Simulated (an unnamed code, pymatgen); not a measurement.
# Indexing a powder pattern

A single-phase powder gives the lines below with neutrons of λ = 1.225 Å. Its formula is K2GaSn. Its calculated density is 3.00 g/cm³.

The pattern is calculated, not measured: kinematic powder neutron diffraction, constant wavelength, bound coherent scattering lengths of natural elements, Lorentz factor 1/(sin² θ cos θ), nuclear scattering alone (pymatgen; no thermal factor). Listed are lines of intensity 2 or more between 2° and 35°.

2θ in degrees (relative intensity): 10.582 (38), 12.721 (50), 15.254 (17), 20.233 (15), 20.949 (49), 21.256 (3.0), 22.012 (7.5), 23.698 (100), 23.971 (14), 24.481 (58), 25.503 (7.3), 25.602 (16), 26.359 (40), 27.917 (64), 28.621 (20), 30.570 (5.7), 30.787 (56), 32.848 (4.9), 33.309 (3.3), 34.011 (2.8), 34.033 (7.8), 34.303 (5.5)

Find the lattice, the cell and the symmetry.

The lines index on orthorhombic axes, where 1/d² = h²/a² + k²/b² + l²/c². Least squares over the listed lines gives 1/a² = 0.008178, 1/b² = 0.014488 and 1/c² = 0.024288 Å⁻².

```
2θ (°)  1/d² obs  hkl  1/d² calc
10.582   0.02267  110    0.02267
12.721   0.03271  200    0.03271
15.254   0.04696  111    0.04695
20.233   0.08224  021    0.08224
20.949   0.08810  310    0.08809
21.256   0.09067  220    0.09067
22.012   0.09715  002    0.09715
23.698   0.11238  311    0.11238
23.971   0.11495  221    0.11495
24.481   0.11982  112    0.11982
25.503   0.12986  202    0.12986
25.602   0.13086  400    0.13086
26.359   0.13857  130    0.13857
27.917   0.15510  022    0.15510
28.621   0.16286  131    0.16286
30.570   0.18524  312    0.18524
30.787   0.18782  222    0.18782
32.848   0.21309  421    0.21309
33.309   0.21895  510    0.21895
34.011   0.22800  402    0.22801
34.033   0.22828  331    0.22829
34.303   0.23181  040    0.23181
```

Cell: a = 11.0577 Å, b = 8.3080 Å, c = 6.4166 Å; volume 589.5 Å³. The axes may be named in another order, which changes the symbols below.

All indices obey h+k=2n, so the lattice is C-centred (C). Further conditions: h0l: l=2n (conditions on zones mark glide planes, those on rows screw axes). Absences alone leave Cmc2_1, C2cm and Cmcm; intensities must choose among them.

Z = ρV/(1.6605 M) = 3.00 × 589.5/(1.6605 × 266.63) = 3.99, so Z = 4.

The structure behind the pattern is K2GaSn in Cmcm (no. 63):

```
site  atom       x       y    z
  4c    Sn     1/2  0.7377  3/4
  4b    Ga     1/2       0  1/2
  8g     K  0.8293  0.1579  1/4
```

The structure is made up (other elements in a known structure type) and was relaxed with DFT (PBE) in that symmetry; it need not be stable.

Run times and hardware (K2GaSn), all on 4 threads of Arm Neoverse V2, shared host:

| program | run | level | atoms | k-mesh | cutoff | wall time |
| --- | --- | --- | --- | --- | --- | --- |
| pymatgen | neutron powder pattern | – | – | – | – | 1.1 s |
| unnamed code | cell relaxation | PBE | 8 | 4×4×4 | 420 eV | 27 s |

[Logs are printed without paths, hosts, clocks, repeated set-up lines and the standing remarks that a program may print on its own settings, such as how far it seeks lower states.]

[A formula made up here can match a known compound.]
